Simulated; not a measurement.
# Interface layers in Ag/MgO/Ti, part 5 of 7

What does a monolayer at the interface do to tunnelling in Ag/MgO/Ti? The lower electrode is Ag fcc(111), the upper one Ti hcp(0001); the barrier is MgO rock salt(111) (O and Mg faces). In the first transport cell, after relaxation, the nearest pair of electrode and barrier is Ag–O at 2.09 Å, along the normal, at the lower face and Ti–Mg at 3.23 Å, at a slant, at the upper one. Added layers are forced onto the same net, whatever their own spacing. All share a net of side 2.97 Å, which strains the lower electrode by +1.2 %, the upper one by +1.4 % and the barrier by -1.2 %, against typed lattice constants near PBE's. The first steps treat the bulk electrodes alone.

PBE DFT, plane waves, PAW files (the session's first sound run).

So far, transmission at the Fermi level (a spin, zone mean): step 5 (the open system: T(E), inserted clean, atomic planes in the barrier 6) 1.9e-4; step 6 (conductance on a fine mesh, inserted clean, atomic planes in the barrier 6) 2.4e-4.

## (8) T(E) of the junction, inserted 2 monolayer of Ta at the left face, gap between the electrodes 15.66 Å

This step: PBE DFT, plane waves, PAW files; ballistic transmission by layer matching between semi-infinite leads.

System of this step: Ag/2 monolayer of Ta/MgO/Ti. The cell holds 27 atoms: 8 Ag, 2 Ta, 3 O, 3 Mg and 11 Ti. Cell: a = 2.970 Å, b = 2.970 Å, c = 69.234 Å, α = 90.0°, β = 90.0°, γ = 120.0°. Regions: left electrode, 8 atoms (8 Ag); barrier, 8 atoms (2 Ta, 3 O and 3 Mg); right electrode, 11 atoms (11 Ti). Vacuum lies along c.

A wide window again for the changed junction, to set beside the clean one.

File input.yaml:

```yaml
crystal:
  lattice:
    - [2.97, 0.0, 0.0]
    - [-1.485, 2.5720954492, 0.0]
    - [0.0, 0.0, 69.2343805048]
  atoms:
    - { symbol: Ag, position: [0.66666667, 0.33333333, 0.1011058371] }
    - { symbol: Ag, position: [0.0, 0.0, 0.1353130231] }
    - { symbol: Ag, position: [0.33333333, 0.66666667, 0.1695202091] }
    - { symbol: Ag, position: [0.66666667, 0.33333333, 0.203727395] }
    - { symbol: Ag, position: [0.0, 0.0, 0.237934581] }
    - { symbol: Ag, position: [0.33333333, 0.66666667, 0.2721417669] }
    - { symbol: Ag, position: [0.66666667, 0.33333333, 0.3063489529] }
    - { symbol: Ag, position: [0.0, 0.0, 0.3406442251] }
    - { symbol: Ta, position: [0.33333333, 0.66666667, 0.3755573157] }
    - { symbol: Ta, position: [0.66666667, 0.33333333, 0.4133653306] }
    - { symbol: O, position: [0.66666667, 0.33333333, 0.4413032998] }
    - { symbol: Mg, position: [0.0, 0.0, 0.4570044532] }
    - { symbol: O, position: [0.33333333, 0.66666667, 0.4756313711] }
    - { symbol: Mg, position: [0.66666667, 0.33333333, 0.4927219406] }
    - { symbol: O, position: [0.0, 0.0, 0.5112414134] }
    - { symbol: Mg, position: [0.33333333, 0.66666667, 0.5288613653] }
    - { symbol: Ti, position: [0.66666667, 0.33333333, 0.566797585] }
    - { symbol: Ti, position: [0.0, 0.0, 0.5988727598] }
    - { symbol: Ti, position: [0.66666667, 0.33333333, 0.6322084712] }
    - { symbol: Ti, position: [0.0, 0.0, 0.6655441827] }
    - { symbol: Ti, position: [0.66666667, 0.33333333, 0.6988798942] }
    - { symbol: Ti, position: [0.0, 0.0, 0.7322156056] }
    - { symbol: Ti, position: [0.66666667, 0.33333333, 0.7655513171] }
    - { symbol: Ti, position: [0.0, 0.0, 0.7988870285] }
    - { symbol: Ti, position: [0.66666667, 0.33333333, 0.83222274] }
    - { symbol: Ti, position: [0.0, 0.0, 0.8655584514] }
    - { symbol: Ti, position: [0.66666667, 0.33333333, 0.8988941629] }
kpoints:
  mp_grid: { grid: [12, 12, 1] }
scf:
  occupations: { method: fermi_dirac, width: 0.1 }
  max_iter: 150
hamiltonian:
  xc: pbe
output:
  transmission:
    kmesh: [18, 18]
    e_range: [-3, 3]
    de: 0.1
    leads: [[3, 4], [21, 23]]
  dos: { projected: true, e_range: [-6, 5], de: 0.05 }
  write_potential: true
  write_density: true
  volumetric_format: npy
  elf: true
```

On the command line:

```console
dft run input.yaml --threads 4 --pin off --max-ram 12288MiB --backend cpu --events-out ev --progress --plain --runs-dir out
```

Numbers of over 12 decimals in the logs are rounded to 6 here.

The program printed:

```text
[...]
Crystal: 27 atoms, lattice volume = 528.890 Å³
Basis set: ecut = 420 eV, 10095 PW (Γ)
Bands: 215, of which v1, the nominal top of the filled ones, is band 179 counted from 1 (178 counted from 0)
Symmetry: 6 space group operations
[...]
k-points: 19 of 144 (time reversal used)
[...]
SCF iter   1: F=—  HF=-115564.565685 eV  |F-HF|=—  |Δ(HF+E_count)|=         —  Δρ=1.26e-2  dr2=1.30e2  ethr=1.77e-3  ⟨swp⟩=6.2  Hψ=14184  notcnv=0
[...]
SCF iter  10: F=-115564.284392 eV  HF=-115564.284392 eV  |F-HF|=2.17e-8  |Δ(HF+E_count)|=   1.35e-7  Δρ=3.30e-6  dr2=9.94e-8  ethr=2.79e-11  ⟨swp⟩=5.2  Hψ=12996  notcnv=0
SCF 1 converged in 10 iterations: F = -115564.284392 eV  dr2 = 9.94e-8
[...]
transmission: 215 of 2146 steps passed
transmission: 431 of 2146 steps passed
[...]
transmission: 2146 of 2146 steps passed
[...]
SCF converged after 10 iterations
Free energy (F): -115564.284392 eV
[...]
Internal energy: -115563.627499 eV  (E = F + TS)
E sigma→0 (E₀):  -115563.955946 eV
Entropy (-TS):   -0.656893 eV (-24.329 meV/atom)
Fermi energy:    10.982699 eV
[...]
--- Band table (eV; the first three rows and the last of 19) ---
  k-point 0: bands = [... 175 lower, 11.3164, 11.3658, 11.3894, 11.3894, 11.5602, 11.5602, 11.5659, 11.5659, ... 32 higher]
  k-point 1: bands = [... 175 lower, 11.1498, 11.1937, 11.2932, 11.4086, 11.4254, 11.4337, 11.4483, 11.4757, ... 32 higher]
  k-point 2: bands = [... 175 lower, 10.7713, 10.8565, 10.9861, 11.0012, 11.0275, 11.0875, 11.1111, 11.1797, ... 32 higher]
  k-point 18: bands = [... 175 lower, 10.8094, 10.8182, 10.8331, 10.8926, 10.9730, 11.0081, 11.0901, 11.0915, ... 32 higher]
--- Transmission ---
  basis      : 61 plane waves across, 58 finite elements along
  points     : 37, standing for a mesh of 18 x 18
[...]
channels       : 8.240741e-1 a spin
[...]
slowest decay  : 0.0487 /Å at (0.0000, 0.0000)
[...]
channels       : 5.679012e-1 a spin
[...]
slowest decay  : 0.0291 /Å at (0.3333, 0.1667)
  junction   : crystal 0 to crystal 1, 15.99 to 47.93 Å
    transmission   : 1.910115e-5 a spin
[...]
```

Wall time 3.8 min (4 threads of Arm Neoverse V1, shared host); peak memory 3.9 GiB; 15 min of CPU time.

Numbers from this step:

```yaml
free_energy: -115564.2844 eV
fermi_energy: 10.98 eV
transmission_at_the_fermi_level_a_spin_zone_mean: 1.91e-5
channels_of_the_lower_lead: 0.8241
channels_of_the_upper_lead: 0.5679
potential_step_in_the_lower_lead: 26.1 meV
potential_step_in_the_upper_lead: 11 meV
```

One spin. The transmission, zone mean by energy, zero at the Fermi level:

energy (eV), log10 transmission, zone mean and a bar from the least value:
```
    -3.00       -2.5 #########################
    -2.70       -2.7 ########################
    -2.40       -2.9 #####################
    -2.10       -3.4 #################
    -1.90       -3.7 ##############
    -1.60       -5.0 
    -1.30       -4.7 ###
    -1.00       -4.4 #####
    -0.70       -4.0 ##########
    -0.40       -4.3 #######
    -0.10       -4.8 ##
     0.00       -4.7 ###
     0.10       -4.3 #######
     0.40       -3.3 #################
     0.50       -2.8 ######################
     0.70       -2.8 #######################
     0.80       -2.3 ###########################
     1.00       -3.8 ############
     1.30       -2.1 ##############################
     1.60       -3.6 ##############
     1.90       -4.0 ##########
     2.10       -3.5 ###############
     2.40       -3.9 ###########
     2.70       -4.0 ##########
     3.00       -3.7 #############
```

One spin. Table of open channels, zone mean by energy, zero at the Fermi level:

```
energy (eV)  lower lead  upper lead
      -3.00           2       0.522
      -2.70       0.392       0.651
      -2.40       0.466       0.833
      -2.10       0.522       0.815
      -1.90       0.522       0.741
      -1.60       0.522       0.645
      -1.30       0.651       0.664
      -1.00       0.670        1.18
      -0.70       0.670        1.58
      -0.40       0.781       0.463
      -0.10       0.827       0.586
       0.00       0.824       0.568
       0.10       0.824       0.759
       0.40       0.843        1.14
       0.70       0.898        1.32
       1.00       0.880        1.38
       1.30       0.843        1.03
       1.60       0.861        1.13
       1.90       0.870        1.11
       2.10       0.815        1.15
       2.40       0.759        1.21
       2.70       0.722        1.34
       3.00       0.667        1.89
```

Transmission over k1 and k2. At 0.0000 eV from the Fermi level; zeros and values more than six decades under the largest are shown at that floor.

log10 of the mean of each cell; the least values stand at a floor. Values, 12 rows by 16 columns:
```
-9.2 -9.2 -9.2 -9.2 -9.2 -9.2 -9.2 -9.2 -9.2 -9.2 -9.2 -9.2 -9.2 -9.2 -9.2 -9.2
-9.2 -9.2 -9.2 -9.2 -9.2 -9.2 -9.2 -9.2 -9.2 -9.2 -9.2 -9.2 -9.2 -9.2 -9.2 -9.2
-4.4 -9.2 -9.2 -9.2 -9.2 -9.2 -9.2 -9.2 -9.2 -9.2 -9.2 -4.8 -4.6 -5.3 -9.2 -9.2
-4.8 -9.2 -9.2 -9.2 -9.2 -4.7 -5.2 -6.7 -4.6 -9.2 -9.2 -9.2 -5.1 -5.3 -9.2 -9.2
-9.2 -9.2 -9.2 -9.2 -9.2 -6.7 -3.4 -3.8 -3.4 -4.6 -7.2 -9.2 -9.2 -9.2 -9.2 -9.2
-9.2 -9.2 -9.2 -9.2 -9.2 -4.7 -3.4 -3.7 -4.2 -3.7 -3.5 -4.8 -9.2 -9.2 -9.2 -9.2
-9.2 -9.2 -9.2 -9.2 -9.2 -9.2 -6.8 -4.3 -3.5 -3.8 -3.7 -6.8 -9.2 -9.2 -9.2 -9.2
-9.2 -9.2 -9.2 -9.2 -9.2 -9.2 -9.2 -7.0 -3.7 -4.1 -3.8 -4.8 -9.2 -9.2 -9.2 -9.2
-4.4 -9.2 -9.2 -4.8 -4.6 -5.3 -9.2 -9.2 -9.2 -9.2 -9.2 -9.2 -9.2 -9.2 -9.2 -9.2
-4.8 -9.2 -9.2 -9.2 -5.1 -5.3 -9.2 -9.2 -9.2 -9.2 -9.2 -9.2 -9.2 -9.2 -9.2 -9.2
-9.2 -9.2 -9.2 -9.2 -9.2 -9.2 -9.2 -9.2 -9.2 -9.2 -9.2 -9.2 -9.2 -9.2 -9.2 -9.2
-9.2 -9.2 -9.2 -4.8 -4.5 -5.0 -9.2 -9.2 -9.2 -9.2 -9.2 -4.8 -4.5 -5.0 -9.2 -9.2
```
Columns: k1 (b1) from -0.5 to 0.444; rows upwards: k2 (b2) from -0.5 to 0.444.

Open channels of the lower lead over k1 and k2. At 0.0000 eV from the Fermi level.

Ten even steps from '_' (0.00) to '@' (1.00):
```
@@@@@@@@@@@@@@@@@@@@@@______________
@@@@@@@@@@@@@@@@@@@@@@@@____________
@@@@@@@@@@@@@@@@@@@@@@@@@@__________
@@@@@@@@@@@@@@@@@@@@@@@@@@@@________
@@@@@@@@@@@@@@@@@@@@@@@@@@@@@@______
@@@@@@@@@@@@@@@@@@@@@@@@@@@@@@@@____
@@@@@@@@@@@@@@@@@@@@@@@@@@@@@@@@@@__
@@@@@@@@@@@@@@@@@@@@@@@@@@@@@@@@@@@@
@@@@@@@@@@@@@@@@@@__@@@@@@@@@@@@@@@@
@@@@@@@@@@@@@@@@@@@@@@@@@@@@@@@@@@@@
@@__@@@@@@@@@@@@@@@@@@@@@@@@@@@@@@@@
@@____@@@@@@@@@@@@@@@@@@@@@@@@@@@@@@
@@______@@@@@@@@@@@@@@@@@@@@@@@@@@@@
@@________@@@@@@@@@@@@@@@@@@@@@@@@@@
@@__________@@@@@@@@@@@@@@@@@@@@@@@@
@@____________@@@@@@@@@@@@@@@@@@@@@@
@@______________@@@@@@@@@@@@@@@@@@@@
@@@@@@@@@@@@@@@@@@@@@@@@@@@@@@@@@@@@
```
Columns: k1 (b1) from -0.5 to 0.444; rows upwards: k2 (b2) from -0.5 to 0.444.

Open channels of the upper lead over k1 and k2. At 0.0000 eV from the Fermi level.

Ten even steps from '_' (0.00) to '@' (2.00):
```
________________________@@@@@@@@@@__
________________________@@@@@@@@@@@@
__________________________@@@@@@@@@@
@@________________________@@@@@@@@@@
@@__________________________@@@@@@@@
____________@@++++@@____________@@@@
____________++@@@@@@++______________
____________++@@@@@@@@++____________
____________@@@@@@__@@@@@@__________
______________++@@@@@@@@++__________
________________++@@@@@@++__________
__@@@@____________@@++++@@__________
@@@@@@@@@@__________________________
@@@@@@@@@@@@________________________
__@@@@@@@@@@________________________
__@@@@@@@@@@@@______________________
____@@@@@@@@@@______________________
________@@@@______________@@@@______
```
Columns: k1 (b1) from -0.5 to 0.444; rows upwards: k2 (b2) from -0.5 to 0.444.

Projected DOS an atom over height of the atomic layer and energy from the Fermi level. Layers: Ag Ag Ag Ag Ag Ag Ag Ag Ta Ta O Mg O Mg O Mg Ti Ti Ti Ti Ti Ti Ti Ti Ti Ti Ti; projections on atoms miss part of the total, and the computed bands can run out at the top of the range; a column is the mean of 2 neighbouring layers, the last of those left over.

Ten even steps from '0' (0.00 states/eV) to '9' (4.12 states/eV), each cell a mean:
```
00003000222224
00002000443333
00002000666665
00002000544445
00003000444446
00002000221126
00003000333333
00003000233334
00001000323222
00001000433332
00002000233332
00002000222221
11101000111111
88841000111110
97761010000000
88881111000000
87671232000000
99991232000000
67680111000000
66661112000000
78890100000000
24461201000000
```
Columns: height of the atomic layer (Å) from 8.18 to 62.2 (not evenly spaced); rows upwards: energy from the Fermi level (eV) from -6 to 1.85.

ELF in the ca plane at fractional y = 0.333, with atoms of Ag and Ta and O and Mg and Ti within 0.2 Å of it. It is the smooth field of the valence electrons, not physical close to the nuclei.

Ten even steps from '0' (0.03) to '9' (0.81), each cell a mean:
```
42111112232222342257731799830023201102431014
74211112234556652585673988972000034420000135
74212112245677752671484965982000043330000135
64211112234445652486763899971001024420110135
42111222232222343246621689720134301103431013
21112332221343134323311233100168740037861001
11113432221454125544431000000179851158971001
21112332221242134323211244200167730037761001
```
Columns run along c (16.0 Å, from fractional 0.31 to 0.54 of the cell), rows up along a (3.0 Å). Atoms in or near the plane, at fractional coordinates: Ta at (0.41, 0.67), O at (0.44, 0.67), Mg at (0.49, 0.67).

Valence density in the ca plane at fractional y = 0.333, with atoms of Ag and Ta and O and Mg and Ti within 0.2 Å of it. It is the smooth field of the valence electrons, not physical close to the nuclei.

Ten steps, logarithmic in the rise over the least value, from '0' (0 e/Å³) to '9' (22 e/Å³), each cell a mean:
```
42101111001111111245531233210001113210100000
74100000000111111366653466520000058840000000
85100000000111111466653577520000069950000000
74100000000111111356652466420000047730000000
42101111001121111134421233210001112211110000
10012332111232110112110001000112110011211000
00012332111333110111100000000122210012221100
11012322111232111112210011000012110011211000
```
Columns run along c (16.0 Å, from fractional 0.31 to 0.54 of the cell), rows up along a (3.0 Å). Atoms in or near the plane, at fractional coordinates: Ta at (0.41, 0.67), O at (0.44, 0.67), Mg at (0.49, 0.67).

Electrostatic potential energy in the ca plane at fractional y = 0.333, with atoms of Ag and Ta and O and Mg and Ti within 0.2 Å of it. With pseudopotentials it is smooth inside the atoms' cores, unlike the true potential.

Ten even steps from '0' (-36 eV) to '9' (14 eV), each cell a mean:
```
99999889997544799988999988889974224788788899
99999999985212489999999999999851001562148999
99999999984101489999999999999840000550028999
99999999985212589999999999999851002673258999
89999889998545799988999987789975335798788889
78998668999888999876899865579998778999988789
68997667999999999766799864578999889999987788
79998778999888999877899865679998778999988889
```
Columns run along c (16.0 Å, from fractional 0.24 to 0.47 of the cell; values clipped at the 3rd and 97th percentile), rows up along a (3.0 Å). Atoms in or near the plane, at fractional coordinates: Ag at (0.31, 0.67), Ta at (0.41, 0.67), O at (0.44, 0.67).

At the Fermi level the transmission is 1.9e-5, as a zone mean for one spin on this coarse mesh. In the worse lead the potential repeats within 26 meV, which the program flags as too much for a lead, so G carries that doubt.

## (9) Conductance on a fine mesh, inserted 2 monolayer of Ta at the left face, gap between the electrodes 15.66 Å

The conductance of the changed junction, on the mesh and energies of the first conductance run.

Changes to input.yaml since step 8:

```diff
@@ -42,10 +42,5 @@
   transmission:
-    kmesh: [18, 18]
-    e_range: [-3, 3]
-    de: 0.1
+    kmesh: [36, 36]
+    e_range: [-0.26, 0.27]
+    de: 0.0375
     leads: [[3, 4], [21, 23]]
-  dos: { projected: true, e_range: [-6, 5], de: 0.05 }
-  write_potential: true
-  write_density: true
-  volumetric_format: npy
-  elf: true
```

The program printed:

```text
[...]
Crystal: 27 atoms, lattice volume = 528.890 Å³
Basis set: ecut = 420 eV, 10095 PW (Γ)
Bands: 215, of which v1, the nominal top of the filled ones, is band 179 counted from 1 (178 counted from 0)
Symmetry: 6 space group operations
[...]
k-points: 19 of 144 (time reversal used)
[...]
SCF iter   1: F=—  HF=-115564.565685 eV  |F-HF|=—  |Δ(HF+E_count)|=         —  Δρ=1.26e-2  dr2=1.30e2  ethr=1.77e-3  ⟨swp⟩=6.2  Hψ=14184  notcnv=0
[...]
SCF iter  10: F=-115564.284392 eV  HF=-115564.284392 eV  |F-HF|=2.17e-8  |Δ(HF+E_count)|=   1.35e-7  Δρ=3.30e-6  dr2=9.94e-8  ethr=2.79e-11  ⟨swp⟩=5.2  Hψ=12996  notcnv=0
SCF 1 converged in 10 iterations: F = -115564.284392 eV  dr2 = 9.94e-8
[...]
transmission: 661 of 6604 steps passed
transmission: 1321 of 6604 steps passed
[...]
transmission: 6604 of 6604 steps passed
SCF converged after 10 iterations
Free energy (F): -115564.284392 eV
[...]
Internal energy: -115563.627499 eV  (E = F + TS)
E sigma→0 (E₀):  -115563.955946 eV
Entropy (-TS):   -0.656893 eV (-24.329 meV/atom)
Fermi energy:    10.982699 eV
[...]
--- Band table (eV; the first three rows and the last of 19) ---
  k-point 0: bands = [... 175 lower, 11.3164, 11.3658, 11.3894, 11.3894, 11.5602, 11.5602, 11.5659, 11.5659, ... 32 higher]
  k-point 1: bands = [... 175 lower, 11.1498, 11.1937, 11.2932, 11.4086, 11.4254, 11.4337, 11.4483, 11.4757, ... 32 higher]
  k-point 2: bands = [... 175 lower, 10.7713, 10.8565, 10.9861, 11.0012, 11.0275, 11.0875, 11.1111, 11.1797, ... 32 higher]
  k-point 18: bands = [... 175 lower, 10.8094, 10.8182, 10.8331, 10.8926, 10.9730, 11.0081, 11.0901, 11.0915, ... 32 higher]
--- Transmission ---
  basis      : 61 plane waves across, 52 finite elements along
  points     : 127, standing for a mesh of 36 x 36
[...]
filled         : 24.9 meV under the level at which it is neutral
    channels       : 8.449074e-1 a spin
[...]
slowest decay  : 0.0281 /Å at (0.0278, 0.0000)
[...]
filled         : 38.2 meV under the level at which it is neutral
    channels       : 6.327160e-1 a spin
[...]
slowest decay  : 0.0234 /Å at (0.2222, 0.2222)
  junction   : crystal 0 to crystal 1, 15.99 to 47.93 Å
    transmission   : 1.512026e-4 a spin
[...]
resistance     : 1.1036e1 Ω µm² beyond half of each lead's own
```

Elapsed: 4.7 min, on 4 threads; peak memory 3.3 GiB.

Numbers from this step:

* transmission at the Fermi level (a spin, zone mean): 1.51e-4
* channels of the lower lead: 0.8449
* channels of the upper lead: 0.6327
* ballistic conductance of the upper lead: 6.52e14 S/m²
* junction conductance: 9.06e10 S/m²
* error estimates by source, in the log's order: 1.4, 14.9, 66.3, 53.5, 8 %
* resistance-area product beyond the leads: 11.04 Ω um²

One spin. The transmission, zone mean by energy, zero at the Fermi level:

```
energy (eV)  transmission, zone mean
     -0.260                   2.3e-5
     -0.223                   1.6e-5
     -0.185                   1.9e-5
     -0.147                   1.8e-5
     -0.110                   2.6e-5
     -0.072                   4.7e-5
     -0.035                   8.4e-5
      0.003                   1.5e-4
      0.040                   7.6e-5
      0.077                   5.0e-5
      0.115                   4.8e-5
      0.152                   1.1e-4
      0.190                   1.3e-4
      0.228                   1.4e-4
      0.265                   1.8e-4
```

One spin. Open channels, zone mean against energy, zero at the Fermi level:

```
energy (eV)  lower lead  upper lead
     -0.260       0.790       0.481
     -0.223       0.790       0.542
     -0.185       0.790       0.573
     -0.147       0.799       0.582
     -0.110       0.823       0.573
     -0.072       0.831       0.610
     -0.035       0.831       0.628
      0.003       0.845       0.633
      0.040       0.854       0.656
      0.077       0.854       0.690
      0.115       0.850       0.778
      0.152       0.845       0.833
      0.190       0.845       0.903
      0.228       0.845       0.870
      0.265       0.845       0.894
```

Transmission over k1 and k2. At 0.0025 eV from the Fermi level; zeros and values more than six decades under the largest are shown at that floor.

log10 of the mean of each cell; the least values stand at a floor. Values, 12 rows by 16 columns:
```
-8.1 -8.1 -8.1 -5.5 -4.8 -5.6 -8.1 -8.1 -8.1 -8.1 -3.2 -2.8 -4.6 -2.8 -3.4 -8.1
-8.1 -8.1 -8.1 -8.1 -8.1 -8.1 -8.1 -8.1 -8.1 -8.1 -3.2 -2.8 -8.1 -8.1 -8.1 -2.7
-4.5 -8.1 -8.1 -8.1 -8.1 -8.1 -8.1 -8.1 -8.1 -8.1 -8.1 -4.3 -4.5 -8.1 -8.1 -4.3
-4.7 -8.1 -8.1 -8.1 -5.0 -4.0 -4.7 -4.2 -4.3 -8.1 -8.1 -8.1 -4.6 -2.8 -3.4 -2.7
-8.1 -8.1 -8.1 -8.1 -5.1 -4.5 -3.8 -4.0 -3.8 -4.5 -5.6 -8.1 -8.1 -8.1 -8.1 -8.1
-8.1 -8.1 -8.1 -8.1 -4.8 -4.2 -3.7 -4.0 -4.1 -3.9 -4.0 -4.9 -8.1 -8.1 -8.1 -8.1
-8.1 -8.1 -8.1 -8.1 -8.1 -4.3 -4.4 -4.0 -4.0 -3.9 -4.3 -4.2 -8.1 -8.1 -8.1 -8.1
-3.1 -8.1 -3.1 -8.1 -8.1 -8.1 -5.5 -4.2 -3.9 -4.1 -4.2 -4.2 -8.1 -8.1 -8.1 -8.1
-2.9 -8.1 -3.0 -3.4 -4.6 -8.1 -8.1 -8.1 -4.3 -4.7 -4.3 -5.0 -8.1 -8.1 -8.1 -4.7
-2.9 -8.1 -8.1 -8.1 -3.4 -3.0 -8.1 -8.1 -8.1 -8.1 -8.1 -8.1 -8.1 -8.1 -8.1 -5.5
-3.1 -8.1 -8.1 -8.1 -8.1 -3.1 -8.1 -8.1 -8.1 -8.1 -8.1 -8.1 -8.1 -8.1 -8.1 -8.1
-8.1 -8.1 -2.7 -3.4 -3.4 -2.7 -8.1 -8.1 -8.1 -8.1 -8.1 -4.7 -4.5 -5.7 -8.1 -8.1
```
Columns: k1 (b1) from -0.5 to 0.472; rows upwards: k2 (b2) from -0.5 to 0.472.

G = 9.1e10 S/m² (1/G = 11.0 Ω µm²), 0.37 times the clean junction. The largest error estimate is 66 %, from the mesh across the current. In the worse lead the potential repeats within 26 meV, which the program flags as too much for a lead, so G carries that doubt.

[end of part 5 of 7]

[Logs are printed without paths, hosts, clocks, repeated set-up lines and the standing remarks that a program may print on its own settings, such as how far it seeks lower states.]

[Hosts, paths, dates, database ids (printed as entryN), source tags and the programs' standing remarks are cut or masked in the printed files.]
